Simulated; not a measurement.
**HfSeS (2H monolayer (Janus)): the G0W0 gap against the k mesh**

How dense a mesh does GW need for HfSeS (2H monolayer (Janus)), and how does the time grow?

Main program and level: unnamed code; G0W0 on PBE, plane waves, PAW.

## Step 1: The starting structure

The cell holds 3 atoms: 1 Hf, 1 S and 1 Se. Cell: a = 3.612 Å, b = 3.612 Å, c = 29.700 Å, α = 90.0°, β = 90.0°, γ = 120.0°. Vacuum lies along c.

Coordinates:

```cif
data_structure
_symmetry_space_group_name_H-M 'P 1'
_symmetry_Int_Tables_number 1
_cell_length_a 3.6118
_cell_length_b 3.6118
_cell_length_c 29.7000
_cell_angle_alpha 90.000
_cell_angle_beta 90.000
_cell_angle_gamma 120.000
_cell_volume 335.53
loop_
_atom_site_label
_atom_site_type_symbol
_atom_site_fract_x
_atom_site_fract_y
_atom_site_fract_z
_atom_site_occupancy
Hf1 Hf 0.33333 0.66667 0.50392 1
S2 S 0.66667 0.33333 0.55456 1
Se3 Se 0.66667 0.33333 0.44544 1
```

The structure was relaxed with PBE. The runs that relaxed it are not among those shown. Spin-orbit coupling is left out unless a step names it. The default PAW set here is soft_2. Its files were made with PBE. The Coulomb interaction is cut off across the vacuum.

## Step 2: The 3×3×1 mesh

Now the one-shot GW correction: screening in the RPA, then the self-energy of the levels asked for.

input.yaml reads:

```yaml
crystal:
  lattice:
    - [3.6118095784, 0.0, 0.0]
    - [-1.8059047892, 3.1279188485, 0.0]
    - [0.0, 0.0, 29.7]
  atoms:
    - { symbol: Hf, position: [0.3333333333, 0.6666666667, 0.5039189621] }
    - { symbol: S, position: [0.6666666667, 0.3333333333, 0.5545646135] }
    - { symbol: Se, position: [0.6666666667, 0.3333333333, 0.4454353865] }
  periodic: [true, true, false]
kpoints:
  mp_grid: { grid: [3, 3, 1] }
hamiltonian:
  xc: pbe
scf:
  occupations: { method: fixed }
gw:
  n_empty_bands: 207
  ecut_chi: 42.0
  qp_bands: [v2, c2]
  qp_kpoints: band_edges
  screening: { model: contour_deformation }
```

Command:

```
> dft run input.yaml --threads 8 --pin off --max-ram 13824MiB --backend cpu --events-out ev --progress --plain --runs-dir out
```

Numbers of over 12 decimals in the logs are rounded to 6 here.

The program printed:

```text
Engine: dft, aarch64-unknown-linux-gnu
Pseudopotentials: kind: paw
Pseudopotential: Hf, paw, valence charge 26, recommended cutoff 420 eV (normal), Hf.paw
Pseudopotential: S, paw, valence charge 6, recommended cutoff 420 eV (normal), S.paw
Pseudopotential: Se, paw, valence charge 16, recommended cutoff 420 eV (normal), Se.paw
Functional definition: PBE
  parameter kappa = 0.804
  parameter beta = 0.066725
  exchange = pbe_x(kappa = kappa, mu = beta*pi^2/3)
  correlation = pbe_c(beta = beta)
Crystal: 3 atoms, lattice volume = 335.534 Å³
Basis set: ecut = 420 eV, 6435 PW (Γ)
Bands: 29, of which v1, the nominal top of the filled ones, is band 24 counted from 1 (23 counted from 0)
Symmetry: 6 space group operations
Space group: P3m1 (ITA 156), of the structure as read, at distance tolerance 6.9e-5 Å
k-points: 3 of 9 (time reversal used)
Non-local potential: Hf, projectors of the file, l = 0: 3, l = 1: 2, l = 2: 2, l = 3: 3
Non-local potential: S, projectors of the file, l = 0: 2, l = 1: 2, l = 2: 2
Non-local potential: Se, projectors of the file, l = 0: 2, l = 1: 2, l = 2: 3, l = 3: 1
PAW form: soft (Blöchl's): semilocal exchange-correlation on the pseudo side does not see the compensation charge
PAW one-centre angular grid: Hf, 590 points (default); XC on 64 Gauss nodes
PAW one-centre angular grid: S, 110 points (default); XC on 64 Gauss nodes
PAW one-centre angular grid: Se, 590 points (default); XC on 64 Gauss nodes
Initial density: superposition of atomic densities (neutral atoms: chi_scale 0, normalization atom), corrected by the library's trained network
Initial wavefunctions: pseudopotential atomic-orbital guess
Functional: x = pbe(κ = 0.804, μ = 0.219515), c = pbe(β = 0.066725)
SCF iter   1: F=—  HF=-22096.164177 eV  |F-HF|=—  |Δ(HF+E_count)|=         —  Δρ=2.38e-3  dr2=4.29e-2  ethr=1.77e-3  ⟨swp⟩=7.0  Hψ=396  notcnv=0  defer=7
preconditioner: auto → Resta (q_TF=auto, 1.973 Å⁻¹)  ε∞=1.9  [insulator: Δε(μ)=1.143 eV  Ē_g=11.854 eV  n_scr=18 (ndim 8)  ℏωp=11.1 eV  f_vac=0.773  ε∞_Penn≈1.9  vacuum switching on, ρ_ref=1.0e-2 e/Å³]
SCF iter   2: F=—  HF=-22096.177574 eV  |F-HF|=—  |Δ(HF+E_count)|=   1.34e-2  Δρ=2.19e-3  dr2=1.26e-1  ethr=8.93e-5  ⟨swp⟩=4.3  Hψ=230  notcnv=0  defer=9
SCF iter   3: F=—  HF=-22096.167990 eV  |F-HF|=—  |Δ(HF+E_count)|=   9.58e-3  Δρ=1.06e-3  dr2=1.21e-2  ethr=8.93e-5  ⟨swp⟩=3.7  Hψ=125  notcnv=0  defer=9
SCF iter   4: F=—  HF=-22096.168715 eV  |F-HF|=—  |Δ(HF+E_count)|=   7.25e-4  Δρ=2.68e-4  dr2=5.46e-4  ethr=2.53e-5  ⟨swp⟩=3.0  Hψ=132  notcnv=0  defer=9
SCF iter   5: F=—  HF=-22096.168881 eV  |F-HF|=—  |Δ(HF+E_count)|=   1.67e-4  Δρ=9.45e-5  dr2=2.76e-5  ethr=1.14e-6  ⟨swp⟩=3.0  Hψ=182  notcnv=0  defer=8
SCF iter   6: F=—  HF=-22096.168897 eV  |F-HF|=—  |Δ(HF+E_count)|=   1.52e-5  Δρ=2.67e-5  dr2=3.96e-6  ethr=5.75e-8  ⟨swp⟩=3.3  Hψ=201  notcnv=0  defer=8
SCF iter   7: F=—  HF=-22096.168896 eV  |F-HF|=—  |Δ(HF+E_count)|=   3.99e-7  Δρ=1.03e-5  dr2=4.30e-7  ethr=8.24e-9  ⟨swp⟩=2.7  Hψ=182  notcnv=0  defer=8
SCF iter   8: F=—  HF=-22096.168896 eV  |F-HF|=—  |Δ(HF+E_count)|=   2.13e-8  Δρ=4.73e-6  dr2=1.39e-7  ethr=2.08e-10  ⟨swp⟩=16.7  Hψ=512  notcnv=0
SCF iter   9: F=-22096.168896 eV  HF=-22096.168896 eV  |F-HF|=2.11e-8  |Δ(HF+E_count)|=   2.67e-9  Δρ=1.98e-6  dr2=1.91e-8  ethr=2.08e-10  ⟨swp⟩=3.3  Hψ=239  notcnv=0
SCF 1 converged in 9 iterations: F = -22096.168896 eV  dr2 = 1.91e-8
[...]
NSCF: frozen V_eff on 3 k-points
G₀W₀ screening: q 1/3
[... further progress lines ...]
NSCF: frozen V_eff on 1 k-points
SCF converged after 9 iterations
Free energy (F): -22096.168896 eV
Harris-Foulkes:  -22096.168896 eV  (|F-HF|=2.11e-8)
Internal energy: -22096.168896 eV  (E = F + TS)
E sigma→0 (E₀):  -22096.168896 eV
Fermi energy:    -6.557653 eV
--- Per-component energies (eV) ---
  E_band       = -1309.991444
  E_kinetic    = 646.850226
  E_local      = -120638.928397  (includes V_loc(G=0)·N_el)
  E_nonlocal   = -1811.886496
  E_hartree    = 59652.378091
  E_xc         = -500.938370
  E_vxc        = -451.210871  (∫ρ·V_xc dr)
  E_paw        = -9437.690419  (= ΣΔE_a)
  E_vpaw       = 1640.448712  (= ΣTr[D̂ρ^β])
  E_aug_tail   = -0.000572  (compensation charges beyond the density's cutoff)
  E_ewald      = 49994.047040
  E_smearing   = -0.000000  (= −TS)
  E_closure    = 0.000000  (closes the sum)
  Σ components = -22096.168896   (vs F -22096.168896, Δ=0.00e0)
--- Band table (eV) ---
  k-point 0: bands = [... 20 lower, -8.1382, -6.9400, -6.5577, -6.5577, -3.9593, -2.4422, -2.4422, -2.3037, ... 1 higher]
  k-point 1: bands = [... 20 lower, -8.9188, -8.2179, -6.9604, -6.8290, -5.4614, -2.3318, -2.2403, -1.6597, ... 1 higher]
  k-point 2: bands = [... 20 lower, -9.1404, -8.9344, -8.1669, -7.0156, -4.6878, -3.2315, -1.1855, -1.0271, ... 1 higher]
--- G₀W₀: contour deformation, 7 samples at zero and on the imaginary axis and 1 off it, 9 q-points, 207 empty bands' worth ---
  eigenvalues of the whole cell's RPA ε∞ on this k-mesh (on a slab, of 1 + 4πα/V) = 1.1710, 3.8678, 3.8678; static W/v taken at q = 0 is 0.459154
  bands read: the sum over 231 bands ends inside a degenerate multiplet in 1 slot, whose members it reads at an even weight; the widest, k=0: bands 231 to 232 (counted from 1) at 1/2 each
  gw.qp_kpoints: band_edges: 3 of 3 stored k-points solved, in 1 pass; an edge of the gap read off the rows below is read off those points alone
    ik  band        ε_KS         Σx   Σc(E_QP)       V_xc       Z   E_QP_lin       E_QP  E_QP is
     0    23     -6.5577   -18.0613     1.9777   -16.0029  0.6906    -6.6388    -6.6384  root
     0    24     -6.5577   -18.0613     1.9777   -16.0029  0.6906    -6.6388    -6.6384  root
     0    25     -3.9593    -9.8683    -4.4472   -14.9382  0.6933    -3.3036    -3.3366  root
     0    26     -2.4422   -11.7943    -3.9235   -16.4848  0.6941    -1.6197    -1.6752  root
     1    23     -6.9604   -17.9620     2.3249   -15.4382  0.6845    -7.1621    -7.1593  root
     1    24     -6.8290   -17.4525     2.4195   -14.8298  0.6860    -7.0350    -7.0322  root
     1    25     -5.4614    -9.2209    -4.0613   -13.8029  0.6980    -4.9192    -4.9407  root
     1    26     -2.3318   -11.4774    -4.9508   -17.2212  0.6734    -1.4756    -1.5387  root
     2    23     -8.1669   -17.3356     2.8312   -14.1839  0.7070    -8.4960    -8.4875  root
     2    24     -7.0156   -18.0342     2.5194   -15.3271  0.6796    -7.2057    -7.2033  root
     2    25     -4.6878   -10.1858    -4.2329   -15.0217  0.6825    -4.0687    -4.0849  root
     2    26     -3.2315    -9.9705    -5.1628   -15.8587  0.6827    -2.4567    -2.5061  root
```

Elapsed: 11 s, on 8 threads of Arm Neoverse V1, shared host; peak memory 1.5 GiB; 70 s of CPU time.

Reading the cycles: dr2 is the Hartree energy of the density residual (eV), the measure of convergence; HF is the Harris–Foulkes estimate of the energy, which meets the free energy F at convergence.

This step gave:

```
bands summed                                 : 231
plane waves in the screening matrix          : 181
q-points in the mesh                         : 9
G0W0 gap on the mesh                         : 1.698 eV
k of the valence top                         : 0, 0, 0
k of the conduction bottom                   : 0, 0.3333, 0
starting gap on the mesh                     : 1.096 eV
Z at the valence top                         : 0.6906
Z at the conduction bottom                   : 0.6980
least direct G0W0 gap on the computed points : 2.091 eV
```

The gap on the mesh goes from 1.10 eV to 1.70 eV, a correction of +0.60 eV. Between the two edge states, bare exchange in place of the xc potential would open the gap by 6.64 eV, and correlation takes back 6.04 eV.

## Step 3: The 6×6×1 mesh

Only the mesh changes. It samples the long-range screening, which converges on its own terms.

input.yaml: that of step 2 with these lines changed.

```diff
@@ -11,3 +11,3 @@
 kpoints:
-  mp_grid: { grid: [3, 3, 1] }
+  mp_grid: { grid: [6, 6, 1] }
 hamiltonian:
```

The program printed:

```text
[...]
Crystal: 3 atoms, lattice volume = 335.534 Å³
Basis set: ecut = 420 eV, 6435 PW (Γ)
Bands: 29, of which v1, the nominal top of the filled ones, is band 24 counted from 1 (23 counted from 0)
[... 1 set-up line as in the run before ...]
[...]
k-points: 7 of 36 (time reversal used)
[...]
SCF iter   1: F=—  HF=-22096.283075 eV  |F-HF|=—  |Δ(HF+E_count)|=         —  Δρ=1.83e-3  dr2=3.60e-2  ethr=1.77e-3  ⟨swp⟩=6.9  Hψ=905  notcnv=0  defer=19
[...]
SCF iter   9: F=-22096.290201 eV  HF=-22096.290201 eV  |F-HF|=6.40e-8  |Δ(HF+E_count)|=   4.13e-8  Δρ=3.39e-6  dr2=7.43e-8  ethr=2.08e-10  ⟨swp⟩=17.9  Hψ=1131  notcnv=0
SCF 1 converged in 9 iterations: F = -22096.290201 eV  dr2 = 7.43e-8
[...]
NSCF: frozen V_eff on 7 k-points
G₀W₀ screening: q 1/7
[... further progress lines ...]
SCF converged after 9 iterations
Free energy (F): -22096.290201 eV
[...]
1    23     -6.8755   -17.6428     1.7527   -15.6467  0.7045    -7.1228    -7.1189  root
     1    24     -6.6886   -17.3434     2.2589   -14.7002  0.7046    -7.0833    -7.0729  root
     1    25     -4.5703   -10.1099    -4.1675   -15.0069  0.6932    -3.7872    -3.8408  root
     1    26     -2.6708   -10.5338    -3.9172   -15.2897  0.7214    -1.7651    -1.8321  root
     2    23     -6.9845   -17.7134     1.9803   -15.4391  0.7022    -7.2845    -7.2784  root
[...]
2    26     -2.3700   -11.4868    -4.8286   -17.2322  0.7049    -1.3454    -1.4533  root ?
[...]
3    26     -2.0471   -11.9956    -5.2804   -18.2121  0.6890    -0.9911    -1.1110  root ?
[...]
5    26     -2.4416   -10.8197    -5.0704   -16.7661  0.7180    -1.4553    -1.5657  root ?
     6    23     -8.1813   -17.4238     2.8038   -14.2003  0.6561    -8.5845    -8.6010  root
     6    24     -7.0396   -18.1124     2.4473   -15.3321  0.6890    -7.3812    -7.3727  root
     6    25     -4.7235   -10.1860    -4.1617   -15.0614  0.6980    -3.9566    -4.0098  root
     6    26     -3.2629   -10.0416    -4.9705   -15.8828  0.7648    -2.2978    -2.3921  root
[key lines of the parts left out:]
Fermi energy:    -6.583422 eV
```

The job ended after 39 s (8 threads; peak memory 3.1 GiB; 4.8 min of CPU time).

This step gave:

```
bands summed                                 : 231
plane waves in the screening matrix          : 181
q-points in the mesh                         : 36
G0W0 gap on the mesh                         : 1.802 eV
k of the valence top                         : 0, 0, 0
k of the conduction bottom                   : 0, -0.5, 0
starting gap on the mesh                     : 1.015 eV
Z at the valence top                         : 0.7110
Z at the conduction bottom                   : 0.7205
least direct G0W0 gap on the computed points : 2.242 eV
```

Against the run with 3×3×1 mesh, 207 empty bands, screening to 42 eV, the gap moves by +0.10 eV, while the start moved by −0.08 eV. A band edge is found at another k point on this mesh.

## Step 4: The 9×9×1 mesh

input.yaml: that of step 3 with these lines changed.

```diff
@@ -11,3 +11,3 @@
 kpoints:
-  mp_grid: { grid: [6, 6, 1] }
+  mp_grid: { grid: [9, 9, 1] }
 hamiltonian:
```

The program printed:

```text
[...]
Crystal: 3 atoms, lattice volume = 335.534 Å³
Basis set: ecut = 420 eV, 6435 PW (Γ)
Bands: 29, of which v1, the nominal top of the filled ones, is band 24 counted from 1 (23 counted from 0)
[... 1 set-up line as in the run before ...]
[...]
k-points: 12 of 81 (time reversal used)
[...]
10    26     -2.7606   -10.5789    -5.0650   -16.5643  0.7434    -1.7095    -1.8401  root ?
    11    23     -8.1834   -17.4277     2.8009   -14.2016  0.6613    -8.6088    -8.6085  root
    11    24     -7.0414   -18.1221     2.4296   -15.3323  0.6949    -7.4109    -7.4015  root
    11    25     -4.7243   -10.1827    -4.1417   -15.0622  0.7037    -3.9300    -3.9864  root
    11    26     -3.2629   -10.0470    -4.9131   -15.8836  0.8113    -2.2353    -2.3395  root ?
[key lines of the parts left out:]
SCF converged after 8 iterations
Free energy (F): -22096.293868 eV
Fermi energy:    -6.569388 eV
```

It took 2.3 min on 8 threads; peak memory 3.3 GiB.

Numbers from this step:

```
bands summed                                 : 231
plane waves in the screening matrix          : 181
G0W0 gap on the mesh                         : 1.854 eV
k of the valence top                         : 0, 0, 0
k of the conduction bottom                   : 0, 0.4444, 0
starting gap on the mesh                     : 0.9858 eV
least direct G0W0 gap on the computed points : 2.297 eV
```

Against the run with 6×6×1 mesh, 207 empty bands, screening to 42 eV, the gap moves by +0.05 eV, while the start moved by −0.03 eV. A band edge is found at another k point on this mesh.

## Step 5: The meshes together

Times are wall times on 8 threads of Arm Neoverse V1, shared host, good to a factor of about two.

```csv
mesh,points,irreducible,start (eV),G0W0 (eV),shift (eV),mean of 1 + 4πα/V (set by the cell height),time
3×3×1,9,3,1.096,1.698,+0.601,2.97,11 s
6×6×1,36,7,1.015,1.802,+0.787,2.51,39 s
9×9×1,81,12,0.986,1.854,+0.869,2.37,2.3 min
```

## Step 6: Summary of results

```
3×3×1    : 1.698 eV (shift +0.601)
6×6×1    : 1.802 eV (shift +0.787)
9×9×1    : 1.854 eV (shift +0.869)
settings : PBE start, 207 empty bands, 42 eV
```

In words: The shift is +0.60 eV on 3×3×1 and +0.87 eV on 9×9×1. On 9×9×1 the edges lie at Γ and (0.000, 0.444, 0.000), on 6×6×1 at Γ and (0.000, 0.500, 0.000), so these two shifts belong to different pairs of states. The mean of 1 + 4πα/V (set by the cell height) ranges from 2.37 to 2.97 and ends at 2.37; the coarsest mesh overstates it. On 9×9×1 the states that bound the G0W0 gap lie 1.002 eV apart in the start, so part of the shift is a change of edge. The starting gap changes too, by 0.11 eV, since the meshes hold different points and converge the density differently. From 9 to 81 points the time grows 13-fold. Bands and cutoff are modest here, so the values stand off the basis limit. The mesh in the plane is coarse for a sheet; gap and any exciton binding can still move on denser ones. The many-body steps are scalar-relativistic: spin-orbit coupling is not in them.

[Paths, hosts, dates, memory and timing lines, banners, echoed tables and standing remarks are left out of the program output.]

[Logs are printed without paths, hosts, clocks, repeated set-up lines and the standing remarks that a program may print on its own settings, such as how far it seeks lower states.]

[Runs of the session that timed out or met a known fault of the program may be left out.]

[Cells called generated may have been cut or substituted from an entry of the Crystallography Open Database or the Materials Project.]

[Hosts, paths, dates, database ids (printed as entryN), source tags and the programs' standing remarks are cut or masked in the printed files.]
